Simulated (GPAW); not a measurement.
# Mo L₃ ELNES/XANES of Mo on a W site in WS2 monolayer from DFT

Aim: near-edge spectra at the defect, next to it and farther off in Mo on a W site in WS2 monolayer.

Calculated with GPAW 26.7.0; X-ray absorption from dipole matrix elements to empty bands, plane-wave PAW PBE, without spin-orbit coupling.

Most raw output is cut from this account.

### 1. The starting structure

The cell holds 21 atoms: 1 Mo, 6 W and 14 S. Cell: a = 8.413 Å, b = 8.413 Å, c = 12.740 Å, α = 90.0°, β = 90.0°, γ = 60.0°. It derives from WS2. Mo on a W site, neutral, in a 21-site supercell of WS2 monolayer. Vacuum lies along c.

### 2. Relaxation

Bond lengths around the absorber set the edge shape, so the atoms are relaxed before any spectrum.

relax.py reads:

```python
import numpy as np
from ase import Atoms
from ase.parallel import parprint, paropen
from gpaw import GPAW, PW, FermiDirac, Mixer, MixerDif, setup_paths
from ase.optimize import BFGS

atoms = Atoms('MoW6S14',
    cell=[[-6.36, -5.50792157, 0],
     [1.59, -8.26188235, 0],
     [0, 0, 12.74]],
    scaled_positions=[[0, 0, 0.5],
     [0.2857143, 0.1428571, 0.5],
     [0.1428571, 0.5714286, 0.5],
     [0.5714286, 0.2857143, 0.5],
     [0.4285714, 0.7142857, 0.5],
     [0.8571429, 0.4285714, 0.5],
     [0.7142857, 0.8571429, 0.5],
     [0.7619048, 0.047619, 0.6232339],
     [0.047619, 0.1904762, 0.6232339],
     [0.9047619, 0.6190476, 0.6232339],
     [0.3333333, 0.3333333, 0.6232339],
     [0.1904762, 0.7619048, 0.6232339],
     [0.6190476, 0.4761905, 0.6232339],
     [0.4761905, 0.9047619, 0.6232339],
     [0.7619048, 0.047619, 0.3767661],
     [0.047619, 0.1904762, 0.3767661],
     [0.9047619, 0.6190476, 0.3767661],
     [0.3333333, 0.3333333, 0.3767661],
     [0.1904762, 0.7619048, 0.3767661],
     [0.6190476, 0.4761905, 0.3767661],
     [0.4761905, 0.9047619, 0.3767661]],
    pbc=True)
atoms.calc = GPAW(legacy_gpaw=True, mode=PW(400), xc='PBE', setups={},
    kpts={'size': (2, 2, 1), 'gamma': True}, occupations=FermiDirac(0.08),
    charge=0, mixer=Mixer(0.05, 8, 50), maxiter=150,
    convergence={'density': 0.0001}, txt='relax.txt')
steps = []
opt = BFGS(atoms, logfile='-')
opt.attach(lambda: steps.append([atoms.get_potential_energy(), float(np.linalg.norm(atoms.get_forces(), axis=1).max())]))
done = opt.run(fmax=0.06, steps=35)
out = dict(done=bool(done), steps=steps, frac=atoms.get_scaled_positions().tolist())
import json
with paropen('out.json', 'w') as f:
    json.dump(out, f)
```

Command:

```bash
$ OMP_NUM_THREADS=1 mpirun -n 4 gpaw python relax.py
```

Elapsed: 95 s, on 4 MPI ranks of Arm Neoverse V2, shared host; peak memory 0.53 GiB; 6.3 min of CPU time.

In 1 steps the energy fell by 2 meV (energies extrapolated to zero smearing) and the largest force to 0.058 eV/Å. No atom moved by more than 0.005 Å.

### 3. Ground state of the crystal

A plain self-consistent run shows whether there is a gap, which decides the set-up of the core-hole run.

scf.py reads:

```python
import numpy as np
from ase import Atoms
from ase.parallel import parprint, paropen
from gpaw import GPAW, PW, FermiDirac, Mixer, MixerDif, setup_paths
from gpaw.test import gen
setup_paths.insert(0, '.')
gen('Mo', name='nch2p', xcname='PBE', corehole=(2, 1, 0), write_xml=True)
from gpaw.mpi import world
world.barrier()

atoms = Atoms('MoW6S14',
    cell=[[-6.36, -5.50792157, 0],
     [1.59, -8.26188235, 0],
     [0, 0, 12.74]],
    scaled_positions=[[1, 1, 0.5],
     [0.2855063, 0.1429634, 0.5],
     [0.1429634, 0.5715302, 0.5],
     [0.5715302, 0.2855063, 0.5],
     [0.4284403, 0.7141959, 0.5],
     [0.8573638, 0.4284403, 0.5],
     [0.7141959, 0.8573638, 0.5],
     [0.7618595, 0.047631, 0.6232653],
     [0.047631, 0.1905095, 0.6232653],
     [0.904766, 0.6190628, 0.62333],
     [0.3333333, 0.3333333, 0.6233239],
     [0.1905095, 0.7618595, 0.6232653],
     [0.6190628, 0.4761712, 0.62333],
     [0.4761712, 0.904766, 0.62333],
     [0.7618595, 0.047631, 0.3767347],
     [0.047631, 0.1905095, 0.3767347],
     [0.904766, 0.6190628, 0.37667],
     [0.3333333, 0.3333333, 0.3766761],
     [0.1905095, 0.7618595, 0.3767347],
     [0.6190628, 0.4761712, 0.37667],
     [0.4761712, 0.904766, 0.37667]],
    pbc=True)
atoms.calc = calc = GPAW(legacy_gpaw=True, mode=PW(400), xc='PBE', setups={0: 'nch2p'},
    kpts={'size': (2, 2, 1), 'gamma': True}, occupations=FermiDirac(0.05),
    charge=0, mixer=Mixer(0.05, 8, 50), maxiter=150,
    convergence={'density': 0.0001}, txt='scf.txt')
energy = atoms.get_potential_energy() + calc.get_reference_energy()
ef = calc.get_fermi_level()
out = dict(energy=energy, fermi=ef, forces=atoms.get_forces().tolist())
parprint(f'all-electron energy {energy:.4f} eV, Fermi level {ef:.4f} eV')
ev = np.array([[calc.get_eigenvalues(k, s) for k in range(len(calc.get_ibz_k_points()))] for s in range(calc.get_number_of_spins())])
out['homo'], out['lumo'], out['counts'] = ev[ev < ef].max(), ev[ev > ef].min(), sorted(set((ev < ef).sum((0, 2)).tolist()))
out['filled'] = (ev[:, 0] < ef).sum(1).tolist()
import json
with paropen('out.json', 'w') as f:
    json.dump(out, f)
```

Command:

```bash
$ OMP_NUM_THREADS=1 mpirun -n 4 gpaw python scf.py
```

It took 71 s on 4 MPI ranks; peak memory 0.5 GiB.

The mesh shows a gap of 2.12 eV. The excited electron is kept all the same, which keeps the cell neutral.

### 4. Reference energy of the cell

The photon energy needs a difference of total energies, so the cell and mesh of the coming hole run are first run without a hole.

scf.py, as its differences from that of step 3:

```diff
@@ -14,3 +14,3 @@
      [0, 0, 12.74]],
-    scaled_positions=[[1, 1, 0.5],
+    scaled_positions=[[0, 0, 0.5],
      [0.2855063, 0.1429634, 0.5],
@@ -37,3 +37,3 @@
 atoms.calc = calc = GPAW(legacy_gpaw=True, mode=PW(400), xc='PBE', setups={0: 'nch2p'},
-    kpts={'size': (2, 2, 1), 'gamma': True}, occupations=FermiDirac(0.05),
+    kpts={'size': (2, 2, 1), 'gamma': True}, occupations=FermiDirac(0.02),
     charge=0, mixer=Mixer(0.05, 8, 50), maxiter=150,
```

Wall time 71 s (4 MPI ranks); peak memory 0.5 GiB.

Reference energy: -2894926.234 eV with the cores included.

### 5. Spectrum with XCH, Mo atom 1

The holes are 8.4 Å apart. In GPAW the data set carries the hole's charge, so charge=0 means a charged cell and charge=-1 a neutral one. The excited electron is kept in the cell, where it fills the lowest empty states and screens the hole. After the field has converged, empty bands are computed with the density fixed and the dipole matrix elements are summed.

The absorber has 6 S at 2.42 Å (trigonal prismatic; the defect atom itself).

xas.py reads:

```python
import numpy as np
from ase import Atoms
from ase.parallel import parprint, paropen
from gpaw import GPAW, PW, FermiDirac, Mixer, MixerDif, setup_paths
from gpaw.test import gen
setup_paths.insert(0, '.')
gen('Mo', name='fch2p', xcname='PBE', corehole=(2, 1, 1), write_xml=True)
from gpaw.mpi import world
world.barrier()

atoms = Atoms('MoW6S14',
    cell=[[-6.36, -5.50792157, 0],
     [1.59, -8.26188235, 0],
     [0, 0, 12.74]],
    scaled_positions=[[0, 0, 0.5],
     [0.2855063, 0.1429634, 0.5],
     [0.1429634, 0.5715302, 0.5],
     [0.5715302, 0.2855063, 0.5],
     [0.4284403, 0.7141959, 0.5],
     [0.8573638, 0.4284403, 0.5],
     [0.7141959, 0.8573638, 0.5],
     [0.7618595, 0.047631, 0.6232653],
     [0.047631, 0.1905095, 0.6232653],
     [0.904766, 0.6190628, 0.62333],
     [0.3333333, 0.3333333, 0.6233239],
     [0.1905095, 0.7618595, 0.6232653],
     [0.6190628, 0.4761712, 0.62333],
     [0.4761712, 0.904766, 0.62333],
     [0.7618595, 0.047631, 0.3767347],
     [0.047631, 0.1905095, 0.3767347],
     [0.904766, 0.6190628, 0.37667],
     [0.3333333, 0.3333333, 0.3766761],
     [0.1905095, 0.7618595, 0.3767347],
     [0.6190628, 0.4761712, 0.37667],
     [0.4761712, 0.904766, 0.37667]],
    pbc=True)
atoms.calc = calc = GPAW(legacy_gpaw=True, mode=PW(400), xc='PBE', setups={0: 'fch2p'},
    kpts={'size': (2, 2, 1), 'gamma': True}, occupations=FermiDirac(0.04),
    charge=-1, mixer=Mixer(0.05, 8, 50), maxiter=150,
    convergence={'density': 0.0001}, txt='scf.txt')
energy = atoms.get_potential_energy() + calc.get_reference_energy()
ef = calc.get_fermi_level()
out = dict(energy=energy, fermi=ef, forces=atoms.get_forces().tolist())
parprint(f'all-electron energy {energy:.4f} eV, Fermi level {ef:.4f} eV')
ev = np.array([[calc.get_eigenvalues(k, s) for k in range(len(calc.get_ibz_k_points()))] for s in range(calc.get_number_of_spins())])
out['homo'], out['lumo'], out['counts'] = ev[ev < ef].max(), ev[ev > ef].min(), sorted(set((ev < ef).sum((0, 2)).tolist()))
out['filled'] = (ev[:, 0] < ef).sum(1).tolist()

from ase.units import Ha
from gpaw.xas import dipole_matrix_elements
nb = int(calc.get_number_of_electrons() / 2) + 253
top, nb = nb, nb + 8 + nb // 12
nscf = calc.fixed_density(kpts={'size': (2, 2, 1), 'gamma': True}, nbands=nb,
    convergence={'bands': top, 'eigenstates': 1e-5}, maxiter=60, txt='nscf.txt')
cell = atoms.cell.array
ops = [cell.T @ U.T @ np.linalg.inv(cell.T) for U in nscf.wfs.kd.symmetry.op_scc]
filled = [91]  # bands filled in the ground state, by spin
E = np.arange(-6, 28, 0.1)
fwhm = np.interp(E, [4, 25], [1.78, 3.5])
Y, X, zero, highest = 0, 0, 1e9, 1e9
for spin in range(nscf.get_number_of_spins()):
    wfs = nscf.wfs
    A = dipole_matrix_elements(wfs.setups[0])
    eps = np.zeros((wfs.kd.nibzkpts, nb))
    d = np.zeros((3, A.shape[1], wfs.kd.nibzkpts, nb), complex)
    for kpt in wfs.kpt_u:
        if kpt.s == spin and 0 in kpt.P_ani:
            eps[kpt.k] = kpt.eps_n * Ha
            d[:, :, kpt.k] = (kpt.weight * wfs.nspins / 2) ** 0.5 * np.inner(A, kpt.P_ani[0])
    world.sum(eps)
    world.sum(d)
    T = np.einsum('amkn,bmkn->abkn', d, d.conj()).real
    T = sum(np.einsum('ai,ijkn,bj->abkn', R, T, R) for R in ops) / len(ops)
    empty = np.ones_like(eps, bool) & (np.arange(nb) >= filled[spin])
    zero, highest = min(zero, eps[empty].min()), min(highest, eps[:, top - 1].min())
    lines = [(eps, T, empty)] if spin == 0 else lines + [(eps, T, empty)]
for eps, T, empty in lines:
    f = np.einsum('aakn->akn', T).reshape(3, -1)
    x = eps.ravel() - zero
    w = np.interp(x, E, fwhm) / 2.35482
    g = np.exp(-0.5 * ((E[:, None] - x) / w) ** 2) / (w * (2 * np.pi) ** 0.5)
    Y = Y + (f * empty.ravel()) @ g.T
    X = X + (f * ~empty.ravel()) @ g.T
out.update(E=E.round(2).tolist(), xas=Y.tolist(), xes=X.tolist(), zero=zero, valid=highest - zero, nk=len(eps), nb=nb)
for i in range(0, len(E), 10):
    parprint(f'{E[i]:7.2f}', *(f'{v:10.3e}' for v in Y[:, i]))
import json
with paropen('out.json', 'w') as f:
    json.dump(out, f)
```

Command:

```bash
$ OMP_NUM_THREADS=1 mpirun -n 4 gpaw python xas.py
```

Wall time 4.6 min (4 MPI ranks); peak memory 0.91 GiB.

The Mo L₃ spectrum, Mo atom 1, excited-electron core hole (neutral cell) (energy from the bottom of the conduction band, which holds the excited electron; intensity scaled to a mean of 1 over the first 20 eV):

| E (eV) | isotropic | ε ∥ x | ε ∥ z |
| --- | --- | --- | --- |
| -2.0 | 0.06 | 0.07 | 0.05 |
| -1.5 | 0.36 | 0.40 | 0.27 |
| -1.0 | 1.25 | 1.39 | 0.98 |
| -0.5 | 3.11 | 3.36 | 2.61 |
| 0.0 | 5.30 | 5.53 | 4.85 |
| 0.5 | 6.35 | 6.33 | 6.40 |
| 1.0 | 5.62 | 5.33 | 6.20 |
| 1.5 | 3.79 | 3.45 | 4.47 |
| 2.0 | 2.14 | 1.89 | 2.64 |
| 2.5 | 1.20 | 1.03 | 1.54 |
| 3.0 | 0.73 | 0.60 | 0.99 |
| 3.5 | 0.47 | 0.39 | 0.63 |
| 4.0 | 0.31 | 0.29 | 0.35 |
| 4.5 | 0.26 | 0.29 | 0.20 |
| 5.0 | 0.30 | 0.36 | 0.18 |
| 5.5 | 0.37 | 0.44 | 0.23 |
| 6.0 | 0.46 | 0.53 | 0.31 |
| 6.5 | 0.56 | 0.62 | 0.44 |
| 7.0 | 0.66 | 0.70 | 0.58 |
| 7.5 | 0.72 | 0.74 | 0.69 |
| 8.0 | 0.76 | 0.76 | 0.74 |
| 8.5 | 0.79 | 0.79 | 0.78 |
| 9.0 | 0.82 | 0.83 | 0.81 |
| 9.5 | 0.84 | 0.85 | 0.81 |
| 10.0 | 0.82 | 0.84 | 0.78 |
| 10.5 | 0.77 | 0.78 | 0.73 |
| 11.0 | 0.71 | 0.72 | 0.68 |
| 11.5 | 0.66 | 0.67 | 0.64 |
| 12.0 | 0.63 | 0.63 | 0.62 |
| 12.5 | 0.60 | 0.60 | 0.61 |
| 13.0 | 0.58 | 0.57 | 0.60 |
| 13.5 | 0.55 | 0.53 | 0.58 |
| 14.0 | 0.52 | 0.50 | 0.56 |
| 14.5 | 0.50 | 0.48 | 0.54 |
| 15.0 | 0.49 | 0.47 | 0.52 |
| 15.5 | 0.47 | 0.45 | 0.50 |
| 16.0 | 0.44 | 0.44 | 0.46 |
| 16.5 | 0.42 | 0.41 | 0.42 |
| 17.0 | 0.39 | 0.39 | 0.39 |
| 17.5 | 0.37 | 0.38 | 0.36 |
| 18.0 | 0.37 | 0.38 | 0.34 |
| 18.5 | 0.39 | 0.41 | 0.34 |
| 19.0 | 0.42 | 0.45 | 0.35 |
| 19.5 | 0.46 | 0.51 | 0.38 |
| 20.0 | 0.51 | 0.55 | 0.43 |
| 20.5 | 0.55 | 0.58 | 0.48 |
| 21.0 | 0.57 | 0.59 | 0.52 |

Main maxima below 20 eV (height): 0.6 eV (6.38) and 9.4 eV (0.84). At an L edge the dipole rule selects empty d (and weakly s) states on the absorber, and the strong line at the onset measures the empty part of its d band.

The energy difference (zero at 2548 eV) isn't read as a photon energy: for so heavy an absorber the terms left out (core spin–orbit splitting, the hole's spin, the functional's error) amount to tens of eV or more.

### 6. Reference energy of the cell

The absorbing element, whose data set is made anew, changes for the next run, so it gets a reference energy of its own.

scf.py, as its differences from that of step 4:

```diff
@@ -6,3 +6,3 @@
 setup_paths.insert(0, '.')
-gen('Mo', name='nch2p', xcname='PBE', corehole=(2, 1, 0), write_xml=True)
+gen('S', name='nch1s', xcname='PBE', corehole=(1, 0, 0), write_xml=True)
 from gpaw.mpi import world
@@ -36,3 +36,3 @@
     pbc=True)
-atoms.calc = calc = GPAW(legacy_gpaw=True, mode=PW(400), xc='PBE', setups={0: 'nch2p'},
+atoms.calc = calc = GPAW(legacy_gpaw=True, mode=PW(400), xc='PBE', setups={11: 'nch1s'},
     kpts={'size': (2, 2, 1), 'gamma': True}, occupations=FermiDirac(0.02),
```

Command:

```bash
$ OMP_NUM_THREADS=1 mpirun -n 4 gpaw python scf.py
```

The job ended after 70 s (4 MPI ranks; peak memory 0.5 GiB; 4.7 min of CPU time).

Reference energy: -2894926.234 eV with the cores included.

### 7. Spectrum with XCH, S atom 12

The holes are 8.4 Å apart. The excited electron is kept in the cell, where it fills the lowest empty states and screens the hole. After the field has converged, empty bands are computed with the density fixed and the dipole matrix elements are summed.

The absorber has 2 W at 2.41 Å and 1 Mo at 2.42 Å (pyramidal; 2.4 Å from the defect atom).

xas.py, as its differences from that of step 5:

```diff
@@ -6,3 +6,3 @@
 setup_paths.insert(0, '.')
-gen('Mo', name='fch2p', xcname='PBE', corehole=(2, 1, 1), write_xml=True)
+gen('S', name='fch1s', xcname='PBE', corehole=(1, 0, 1), write_xml=True)
 from gpaw.mpi import world
@@ -36,3 +36,3 @@
     pbc=True)
-atoms.calc = calc = GPAW(legacy_gpaw=True, mode=PW(400), xc='PBE', setups={0: 'fch2p'},
+atoms.calc = calc = GPAW(legacy_gpaw=True, mode=PW(400), xc='PBE', setups={11: 'fch1s'},
     kpts={'size': (2, 2, 1), 'gamma': True}, occupations=FermiDirac(0.04),
@@ -58,3 +58,3 @@
 E = np.arange(-6, 28, 0.1)
-fwhm = np.interp(E, [4, 25], [1.78, 3.5])
+fwhm = np.interp(E, [4, 25], [0.9, 3.5])
 Y, X, zero, highest = 0, 0, 1e9, 1e9
@@ -62,3 +62,3 @@
     wfs = nscf.wfs
-    A = dipole_matrix_elements(wfs.setups[0])
+    A = dipole_matrix_elements(wfs.setups[11])
     eps = np.zeros((wfs.kd.nibzkpts, nb))
@@ -66,5 +66,5 @@
     for kpt in wfs.kpt_u:
-        if kpt.s == spin and 0 in kpt.P_ani:
+        if kpt.s == spin and 11 in kpt.P_ani:
             eps[kpt.k] = kpt.eps_n * Ha
-            d[:, :, kpt.k] = (kpt.weight * wfs.nspins / 2) ** 0.5 * np.inner(A, kpt.P_ani[0])
+            d[:, :, kpt.k] = (kpt.weight * wfs.nspins / 2) ** 0.5 * np.inner(A, kpt.P_ani[11])
     world.sum(eps)
```

Command:

```bash
$ OMP_NUM_THREADS=1 mpirun -n 4 gpaw python xas.py
```

Wall time 4.8 min (4 MPI ranks); peak memory 0.92 GiB; 19 min of CPU time.

The S K spectrum, S atom 12, excited-electron core hole (neutral cell) (energy from the bottom of the conduction band, which holds the excited electron; intensity scaled to a mean of 1 over the first 20 eV):

| E (eV) | isotropic | ε ∥ x | ε ∥ y | ε ∥ z |
| --- | --- | --- | --- | --- |
| -2.0 | 0.00 | 0.00 | 0.00 | 0.00 |
| -1.5 | 0.00 | 0.00 | 0.00 | 0.00 |
| -1.0 | 0.04 | 0.07 | 0.05 | 0.01 |
| -0.5 | 0.79 | 1.14 | 0.94 | 0.28 |
| 0.0 | 2.94 | 3.96 | 3.54 | 1.33 |
| 0.5 | 2.95 | 3.56 | 3.59 | 1.69 |
| 1.0 | 1.71 | 1.69 | 1.85 | 1.60 |
| 1.5 | 1.36 | 1.10 | 1.24 | 1.73 |
| 2.0 | 1.01 | 0.90 | 1.05 | 1.09 |
| 2.5 | 1.07 | 0.98 | 1.15 | 1.09 |
| 3.0 | 0.77 | 0.58 | 0.62 | 1.12 |
| 3.5 | 0.29 | 0.15 | 0.17 | 0.54 |
| 4.0 | 0.29 | 0.14 | 0.17 | 0.55 |
| 4.5 | 0.56 | 0.21 | 0.26 | 1.22 |
| 5.0 | 0.82 | 0.36 | 0.44 | 1.68 |
| 5.5 | 0.81 | 0.48 | 0.55 | 1.40 |
| 6.0 | 0.63 | 0.44 | 0.46 | 0.98 |
| 6.5 | 0.64 | 0.52 | 0.52 | 0.88 |
| 7.0 | 0.92 | 0.85 | 0.86 | 1.06 |
| 7.5 | 1.05 | 1.07 | 1.08 | 1.00 |
| 8.0 | 1.02 | 1.10 | 1.11 | 0.83 |
| 8.5 | 1.06 | 1.14 | 1.17 | 0.87 |
| 9.0 | 1.13 | 1.20 | 1.27 | 0.92 |
| 9.5 | 1.19 | 1.30 | 1.36 | 0.91 |
| 10.0 | 1.29 | 1.44 | 1.46 | 0.97 |
| 10.5 | 1.33 | 1.47 | 1.44 | 1.09 |
| 11.0 | 1.24 | 1.30 | 1.25 | 1.18 |
| 11.5 | 1.09 | 1.05 | 1.02 | 1.19 |
| 12.0 | 0.95 | 0.88 | 0.88 | 1.10 |
| 12.5 | 0.85 | 0.80 | 0.82 | 0.93 |
| 13.0 | 0.76 | 0.75 | 0.77 | 0.76 |
| 13.5 | 0.68 | 0.69 | 0.70 | 0.64 |
| 14.0 | 0.64 | 0.65 | 0.66 | 0.60 |
| 14.5 | 0.66 | 0.69 | 0.69 | 0.62 |
| 15.0 | 0.74 | 0.77 | 0.77 | 0.69 |
| 15.5 | 0.82 | 0.84 | 0.84 | 0.79 |
| 16.0 | 0.88 | 0.87 | 0.87 | 0.92 |
| 16.5 | 0.93 | 0.88 | 0.87 | 1.03 |
| 17.0 | 0.97 | 0.90 | 0.89 | 1.11 |
| 17.5 | 1.00 | 0.94 | 0.93 | 1.12 |
| 18.0 | 1.01 | 0.98 | 0.97 | 1.08 |
| 18.5 | 1.01 | 1.01 | 0.99 | 1.01 |
| 19.0 | 0.99 | 1.03 | 1.01 | 0.93 |
| 19.5 | 0.97 | 1.05 | 1.02 | 0.85 |
| 20.0 | 0.96 | 1.07 | 1.04 | 0.79 |
| 20.5 | 0.97 | 1.10 | 1.07 | 0.75 |
| 21.0 | 0.99 | 1.12 | 1.10 | 0.74 |

Main maxima below 20 eV (height): 0.2 eV (3.36), 2.5 eV (1.07), 5.2 eV (0.85) and 10.4 eV (1.34). A K edge sees empty p states; the first features are S p mixed into the empty d states of the Mo and W neighbours, and the broad ones above probably into the cations' higher empty bands.

The total-energy difference is 2484.23 eV. One term is added: -16.94 eV, since the hole is spin-paired here and a spin-polarised one costs that much less in the free atom (computed apart). The photon energy is then 2467.29 eV. The functional leaves an error of a few eV in such absolute values.

[end of part 1 of 2]

[Logs are printed without paths, hosts, clocks, repeated set-up lines and the standing remarks that a program may print on its own settings, such as how far it seeks lower states.]

[Hosts, paths, dates, database ids (printed as entryN), source tags and the programs' standing remarks are cut or masked in the printed files.]

[Lists of maxima count a maximum above −3 eV only where it reaches 4 % of the highest in the window and stands out from its surroundings by 2 % of it (1.5 % where it reaches 55 %); shoulders and weaker maxima are passed over, and of the rest the first, up to two pre-edge ones and the few strongest are named.]
